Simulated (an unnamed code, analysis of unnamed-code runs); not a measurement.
# A defect in a sheet: I_Se in monolayer SnSe2

We look for the structure, spin, formation energy and gap states of neutral I_Se in monolayer SnSe2. Model: a cell of 27 host atoms with 1 Se taken out and 1 I put in.

Method: plane-wave PAW DFT, PBEsol; supercells relaxed in a periodic cell with vacuum, the primitive cell and the final single points with the Coulomb interaction cut along the normal, in the unnamed code.

## 1. Set-up

The cell holds 27 atoms: 9 Sn, 17 Se and 1 I. Its edges and angles: a = 11.412 Å, b = 11.412 Å, c = 33.000 Å, α = 90.0°, β = 90.0°, γ = 120.0°. It derives from SnSe2 (SnSe2 monolayer (from P-3m1)), repeated 3×3×1. Vacuum lies along c. Nearest the centre at fractional (0.556, 0.444, 0.454): I15 at 0.06 Å, Sn22 at 2.68 Å, Sn10 at 2.68 Å, Sn13 at 2.68 Å, Se24 at 3.80 Å, Se12 at 3.80 Å, Se27 at 3.80 Å, Se3 at 3.80 Å.

As a file:

```xyz
27
Lattice="11.4121 0.0000 0.0000 -5.7060 9.8832 0.0000 0.0000 0.0000 33.0000" Properties=species:S:1:pos:R:3
Sn    0.0000    2.1963   16.5000
Se    0.0000    0.0000   18.0865
Se    1.9020    1.0981   14.9135
Sn   -1.9020    5.4906   16.5000
Se   -1.9020    3.2944   18.0865
Se    0.0000    4.3925   14.9135
Sn   -3.8040    8.7850   16.5000
Se   -3.8040    6.5888   18.0865
Se   -1.9020    7.6869   14.9135
Sn    3.8040    2.1963   16.5000
Se    3.8040    0.0000   18.0865
Se    5.7060    1.0981   14.9135
Sn    1.9020    5.4906   16.5000
Se    1.9020    3.2944   18.0865
I     3.8040    4.3925   14.9135
Sn    0.0000    8.7850   16.5000
Se    0.0000    6.5888   18.0865
Se    1.9020    7.6869   14.9135
Sn    7.6081    2.1963   16.5000
Se    7.6081    0.0000   18.0865
Se    9.5101    1.0981   14.9135
Sn    5.7060    5.4906   16.5000
Se    5.7060    3.2944   18.0865
Se    7.6081    4.3925   14.9135
Sn    3.8040    8.7850   16.5000
Se    3.8040    6.5888   18.0865
Se    5.7060    7.6869   14.9135
```

The cell's shortest repeat is 11.4 Å.

## 2. The perfect sheet

One layer is cut from the bulk crystal and relaxed, atoms and in-plane cell, with the Coulomb interaction cut along the normal so that the layer doesn't feel its images.

Input file cell/input.yaml:

```yaml
crystal:
  lattice:
    - [3.811, 0.0, 0.0]
    - [-1.9055, 3.300423, 0.0]
    - [0.0, 0.0, 27.055728]
  atoms:
    - { symbol: Sn, position: [0.3333333, 0.6666667, 0.5] }
    - { symbol: Se, position: [0.0, 0.0, 0.556471] }
    - { symbol: Se, position: [0.6666667, 0.3333333, 0.443529] }
  periodic: [true, true, false]
basis:
  ecutwfc: 420
  xc_grid: 2
hamiltonian:
  xc: pbesol
kpoints:
  mp_grid: { grid: [10, 10, 1] }
scf:
  occupations: { method: fermi_dirac, width: 0.02 }
  max_iter: 60
relax:
  f_tol: 0.005
  max_steps: 60
  cell: {}
output:
  forces: true
checkpoint:
  write: "../cell.run"
  compress: false
  write_wavefunctions: false
  write_every: 100000
```

Started as:

```console
> dft run input.yaml --threads 4 --pin off --max-ram 9420MiB --backend cpu --events-out ev --progress --plain --runs-dir out
```

Numbers of over 12 decimals in the logs are rounded to 6 here.

The log of the run:

```text
[... repeated set-up lines and file paths are left out, and long positions are rounded to six places ...]
Warning: crystal.periodic: the lattice vector that does not repeat stood 0.000° off the slab's normal, 27.056 Å along it as the deck builds it. [...]
crystal.periodic: the lattice vector that does not repeat stood 0.000° off the slab's normal, 27.056 Å along it as the deck builds it. [...]
Engine: dft, aarch64-unknown-linux-gnu
Pseudopotentials: kind: paw
Pseudopotential: Sn, paw, valence charge 14, recommended cutoff 420 eV (normal), Sn.paw
Pseudopotential: Se, paw, valence charge 16, recommended cutoff 420 eV (normal), Se.paw
Functional definition: PBEsol
  exchange = pbesol_x
  correlation = pbesol_c
Crystal: 3 atoms, lattice volume = 376.224 Å³
Basis set: ecut = 420 eV, 7335 PW (Γ), exchange–correlation on 54×54×400 points (8 copies of the dense FFT grid, shifted against one another)
Bands: 28, of which v1, the nominal top of the filled ones, is band 23 counted from 1 (22 counted from 0)
Symmetry: 12 space group operations
Space group: P-3m1 (ITA 164), of the structure as read, at distance tolerance 7.2e-5 Å
k-points: 14 of 100
Non-local potential: Sn, projectors of the file, l = 0: 2, l = 1: 2, l = 2: 2, l = 3: 2
Non-local potential: Se, projectors of the file, l = 0: 2, l = 1: 2, l = 2: 3, l = 3: 1
PAW form: soft (Blöchl's): semilocal exchange-correlation on the pseudo side does not see the compensation charge
PAW frozen core: Sn, regenerated for the run's functional, and the local potential with it (the file was generated under x = pbe(κ = 0.804, μ = 0.219515), c = pbe(β = 0.066725))
PAW frozen core: Se, regenerated for the run's functional, and the local potential with it (the file was generated under x = pbe(κ = 0.804, μ = 0.219515), c = pbe(β = 0.066725))
PAW one-centre angular grid: Sn, 590 points (default); XC on 64 Gauss nodes
PAW one-centre angular grid: Se, 590 points (default); XC on 64 Gauss nodes
Initial density: superposition of atomic densities (neutral atoms: chi_scale 0, normalization atom), corrected by the library's trained network
Initial wavefunctions: pseudopotential atomic-orbital guess
Functional: x = pbesol(κ = 0.804, μ = 0.123457), c = pbesol(β = 0.046)
SCF iter   1: F=—  HF=-16799.133301 eV  |F-HF|=—  |Δ(HF+E_count)|=         —  Δρ=1.27e-3  dr2=6.40e-3  ethr=1.77e-3  ⟨swp⟩=15.5  Hψ=2813  notcnv=0
preconditioner: auto → Resta (q_TF=auto, 1.922 Å⁻¹)  ε∞=1.6  [insulator: Δε(μ)=0.900 eV  Ē_g=9.882 eV  σ=0.020 eV  W_gap=1.00  n_scr=36 (ndim 8)  ℏωp=7.7 eV  f_vac=0.776  D(μ)=0.00/eV (n_scr^D=0)  ε∞_Penn≈1.6  vacuum switching on, ρ_ref=7.1e-3 e/Å³]
[...]
relax step   1: F+E_penalty+E_count = -16799.13015373 eV  Δ(F+E_penalty+E_count) = +0.000e0 eV  max|allowed force component| = 5.671e-1 eV/Å  Δτ_max = 0.0000 Å  P = +0.811 N/m  Ω = 376.224 Å³  fix = [c, alpha, beta]  reactions: c +0.000 N/m  (6 SCF iters, dr2 threshold 1.00e-7 eV, accepted)
[...]
relax step   2: F+E_penalty+E_count = -16799.00543366 eV  Δ(F+E_penalty+E_count) = +1.247e-1 eV  max|allowed force component| = 1.160e0 eV/Å  Δτ_max = 0.1943 Å  P = -1.111 N/m  Ω = 370.382 Å³  energy of the carried Pulay correction = +3.147e-4 eV  fix = [c, alpha, beta]  (7 SCF iters, dr2 threshold 3.00e-7 eV, rejected (line search))
[...]
relax step   5: F+E_penalty+E_count = -16799.16190622 eV  Δ(F+E_penalty+E_count) = +6.825e-5 eV  max|allowed force component| = 2.484e-3 eV/Å  Δτ_max = 0.0000 Å  P = -0.046 N/m  Ω = 374.849 Å³  fix = [c, alpha, beta]  reactions: c -0.000 N/m  stress off target by 4.58e-2 N/m on what of the cell is left free  SCF on the basis re-selected at this cell (its energy is not comparable with the rows above)  (6 SCF iters)
basis re-selected at this cell: Δ(F+E_penalty+E_count) = +6.825e-5 eV, ΔP = -0.002 N/m vs the last step (what re-selecting the basis moved, of the pressure what is left beyond the Pulay correction that the steps carried, after the strain that the cell walked [...]
SCF converged after 6 iterations
Free energy (F): -16799.161906 eV
Harris-Foulkes:  -16799.161906 eV  (|F-HF|=5.46e-11)
Internal energy: -16799.161906 eV  (E = F + TS)
E sigma→0 (E₀):  -16799.161906 eV
Fermi energy:    -5.607273 eV
--- Per-component energies (eV) ---
  E_band       = -1501.586598
  E_kinetic    = 424.920226
  E_local      = -95244.984258  (includes V_loc(G=0)·N_el)
  E_nonlocal   = -1214.530360
  E_hartree    = 47375.409273
  E_xc         = -584.265316
  E_vxc        = -291.305454  (∫ρ·V_xc dr)
  E_paw        = -7805.531926  (= ΣΔE_a)
  E_vpaw       = 73.495729  (= ΣTr[D̂ρ^β])
  E_aug_tail   = -0.001236  (compensation charges beyond the density's cutoff)
  E_ewald      = 40247.519951
  E_core_change = 2.301741  (= ΣΔE_core)
  E_smearing   = -0.000000  (= −TS)
  E_closure    = -0.000000  (closes the sum)
  Σ components = -16799.161906   (vs F -16799.161906, Δ=0.00e0)
--- Forces (eV/Å), atoms counted from 1 ---
  atom   1  Sn     0.00000000     0.00000000     0.00000000
  atom   2  Se     0.00000000     0.00000000    -0.00248431
  atom   3  Se    -0.00000000    -0.00000000     0.00248431
  max |Σ_I F_I| component: 0.00e0 eV/Å
--- 2D stress c σ (N/m, compression-positive) ---
       -0.045823      -0.000000      -0.000000
       -0.000000      -0.045823      -0.000000
       -0.000000      -0.000000      -0.000000
  P = ½ c Tr σ = -0.0458 N/m
--- Relaxed structure (4 steps of the walk, 3 accepted, 1 SCFs on fresh bases) ---
  F+E_penalty+E_count = -16799.16190622 eV   max|allowed force component| = 2.484e-3 eV/Å   (the final SCF, on the basis selected at the relaxed cell)
  cell:  # Å, volume = 374.8493 Å³
    - [3.804033, 0, 0]
    - [-1.902016, 3.294389, 0]
    - [0, 0, 29.911456]
  atoms:
    - { symbol: Sn, position: [0.333333, 0.666667, 0.452264] }
    - { symbol: Se, position: [5.689714359499001e-19, 0, 0.505302] }
    - { symbol: Se, position: [0.666667, 0.333333, 0.399225] }
```

The job ended after 8.9 s (4 threads of Arm Neoverse V2, shared host; peak memory 0.7 GiB; 32 s of CPU time).

The in-plane vectors went from 3.811 and 3.811 Å, as in the bulk, to 3.804 and 3.804 Å; the layer is 3.17 Å thick between its outer atoms.

## 3. Does the sheet stay flat and symmetric?

The defect-free supercell is relaxed from atoms displaced by 0.08 Å at random. A buckling or a charge-density wave of the sheet itself would otherwise be counted to the defect.

Input file pristine.relax/input.yaml:

```yaml
crystal:
  lattice:
    - [11.412098133, 0.0, 0.0]
    - [-5.7060490665, 9.8831668936, 0.0]
    - [0.0, 0.0, 15.0]
  atoms:
    - { symbol: Sn, position: [0.1111111111, 0.2222222222, 0.5] }
    - { symbol: Se, position: [0.0, 0.0, 0.6057637535] }
    - { symbol: Se, position: [0.2222222222, 0.1111111111, 0.3942362465] }
    - { symbol: Sn, position: [0.1111111111, 0.5555555556, 0.5] }
[... 17 atom lines left out ...]
    - { symbol: Sn, position: [0.7777777778, 0.5555555556, 0.5] }
    - { symbol: Se, position: [0.6666666667, 0.3333333333, 0.6057637535] }
    - { symbol: Se, position: [0.8888888889, 0.4444444444, 0.3942362465] }
    - { symbol: Sn, position: [0.7777777778, 0.8888888889, 0.5] }
    - { symbol: Se, position: [0.6666666667, 0.6666666667, 0.6057637535] }
    - { symbol: Se, position: [0.8888888889, 0.7777777778, 0.3942362465] }
basis:
  ecutwfc: 420
  xc_grid: 2
hamiltonian:
  xc: pbesol
kpoints:
  mp_grid: { grid: [2, 2, 1] }
scf:
  occupations: { method: fermi_dirac, width: 0.01 }
  max_iter: 60
output:
  forces: true
relax:
  f_tol: 0.015
  max_steps: 100
  random_displacement: { amplitude: 0.08, seed: 2883 }
```

The log of the run:

```text
[...]
Crystal: 27 atoms, lattice volume = 1691.815 Å³
Basis set: ecut = 420 eV, 33069 PW (Γ), exchange–correlation on 160×160×216 points (8 copies of the dense FFT grid, shifted against one another)
Bands: 249, of which v1, the nominal top of the filled ones, is band 207 counted from 1 (206 counted from 0)
Symmetry: 1 space group operations
k-points: 4
[...]
SCF iter   1: F=—  HF=-151191.929476 eV  |F-HF|=—  |Δ(HF+E_count)|=         —  Δρ=1.68e-3  dr2=5.91e-2  ethr=1.77e-3  ⟨swp⟩=7.5  Hψ=3988  notcnv=0  defer=58
[...]
SCF iter   7: F=-151191.910399 eV  HF=-151191.910397 eV  |F-HF|=1.75e-6  |Δ(HF+E_count)|=   8.07e-6  Δρ=8.48e-6  dr2=1.79e-6  ethr=1.36e-9  ⟨swp⟩=3.0  Hψ=3467  notcnv=0
SCF 1 converged in 7 iterations: F = -151191.910399 eV  dr2 = 1.79e-6
[...]
- { symbol: Sn, position: [0.110965, 0.554970, 0.499666] }
    - { symbol: Se, position: [-0.000300, 0.332708, 0.605299] }
    - { symbol: Se, position: [0.221874, 0.443779, 0.393872] }
    - { symbol: Sn, position: [0.110696, 0.887958, 0.500106] }
    - { symbol: Se, position: [-0.000580, 0.665536, 0.605408] }
    - { symbol: Se, position: [0.222003, 0.777255, 0.394271] }
    - { symbol: Sn, position: [0.444025, 0.221485, 0.500275] }
    - { symbol: Se, position: [0.332866, -0.000837, 0.605945] }
    - { symbol: Se, position: [0.554747, 0.110162, 0.394533] }
    - { symbol: Sn, position: [0.444079, 0.554726, 0.499462] }
[...]
- { symbol: Sn, position: [0.444149, 0.888128, 0.500375] }
[...]
- { symbol: Sn, position: [0.777459, 0.221483, 0.499728] }
[...]
- { symbol: Sn, position: [0.777157, 0.554616, 0.499700] }
    - { symbol: Se, position: [0.666477, 0.332626, 0.605622] }
    - { symbol: Se, position: [0.888509, 0.443673, 0.394138] }
    - { symbol: Sn, position: [0.777444, 0.888051, 0.499570] }
    - { symbol: Se, position: [0.666152, 0.665791, 0.605376] }
    - { symbol: Se, position: [0.888710, 0.776959, 0.394097] }
[key lines of the parts left out:]
SCF converged after 4 iterations
Free energy (F): -151192.336513 eV
Fermi energy:    0.104656 eV
```

The job ended after 78 s (4 threads; peak memory 6.7 GiB).

A first try of the k-points missed the dense mesh's energy by 155 meV an atom, so the mesh was refined. At a 2×2×1 Γ-centred mesh the symmetric supercell lies within 5 meV an atom of the primitive cell's dense mesh.

It returns to the energy of the symmetric cell, so the symmetric sheet is kept as the host.

## 4. Band edges against the vacuum level

With the interaction cut along the normal, the potential far from the sheet is the zero of energy, so band edges and defect states of different cells share one scale, as long as a cell has no dipole along the normal.

Input file host/input.yaml:

```yaml
crystal:
  lattice:
    - [3.804032711, 0.0, 0.0]
    - [-1.9020163555, 3.2943889645, 0.0]
    - [0.0, 0.0, 33.0]
  atoms:
    - { symbol: Sn, position: [0.3333333333, 0.6666666667, 0.5] }
    - { symbol: Se, position: [0.0, 0.0, 0.5480744334] }
    - { symbol: Se, position: [0.6666666667, 0.3333333333, 0.4519255666] }
  periodic: [true, true, false]
basis:
  ecutwfc: 420
  xc_grid: 2
hamiltonian:
  xc: pbesol
kpoints:
  mp_grid: { grid: [6, 6, 1] }
  band_path: { path: [VBM, CBM], npoints: 1 }
scf:
  occupations: { method: fixed }
  max_iter: 60
output:
  forces: true
  eigenvalues: true
  write_potential: true
  volumetric_format: npy
```

The log of the run:

```text
[...]
Crystal: 3 atoms, lattice volume = 413.555 Å³
Basis set: ecut = 420 eV, 8103 PW (Γ), exchange–correlation on 54×54×450 points (8 copies of the dense FFT grid, shifted against one another)
Bands: 28, of which v1, the nominal top of the filled ones, is band 23 counted from 1 (22 counted from 0)
Symmetry: 12 space group operations
[...]
k-points: 7 of 36
[...]
SCF iter   1: F=—  HF=-16799.152338 eV  |F-HF|=—  |Δ(HF+E_count)|=         —  Δρ=1.13e-3  dr2=5.39e-3  ethr=1.77e-3  ⟨swp⟩=7.6  Hψ=862  notcnv=0  defer=19
[...]
SCF iter   6: F=-16799.148517 eV  HF=-16799.148517 eV  |F-HF|=2.37e-7  |Δ(HF+E_count)|=   5.79e-7  Δρ=3.23e-6  dr2=4.11e-8  ethr=2.17e-10  ⟨swp⟩=31.6  Hψ=2476  notcnv=0
SCF 1 converged in 6 iterations: F = -16799.148517 eV  dr2 = 4.11e-8
[...]
NSCF: frozen V_eff on 7 k-points
[...]
WARN: The output density's exchange-correlation potential varies sharply where the density is thin. Do not read a vacuum level from v_tot or v_xc, or from such a field of the output density. [...]
SCF converged after 6 iterations
Free energy (F): -16799.148517 eV
[...]
Internal energy: -16799.148517 eV  (E = F + TS)
E sigma→0 (E₀):  -16799.148517 eV
Fermi energy:    -5.991873 eV
[...]
--- Forces (eV/Å), atoms counted from 1 ---
  atom   1  Sn     0.00000000    -0.00000000     0.00000000
  atom   2  Se     0.00000000    -0.00000000    -0.01181823
  atom   3  Se     0.00000000     0.00000000     0.01181823
  max |Σ_I F_I| component: 4.21e-30 eV/Å
--- Band table (eV; the first three rows and the last of 7) ---
[...]
[... further k-points left out ...]
  ° read free of the cell's end (the report's vacuum.weakly_bound_levels)
```

The job ended after 3.9 s (4 threads; peak memory 0.7 GiB).

The band edges were searched for over the zone, on the density of this mesh. The valence top lies 5.98 eV and the conduction bottom 5.24 eV below the vacuum level: a gap of 0.74 eV.

(Part 1 of 3 ends here.)

[Logs are printed without paths, hosts, clocks, repeated set-up lines and the standing remarks that a program may print on its own settings, such as how far it seeks lower states.]

[Hosts, paths, dates, database ids (printed as entryN), source tags and the programs' standing remarks are cut or masked in the printed files.]

[Maps of the electrostatic potential energy from the unnamed code leave out the sawtooth potential of an applied field or a dipole correction, so their vacuum need not be flat.]
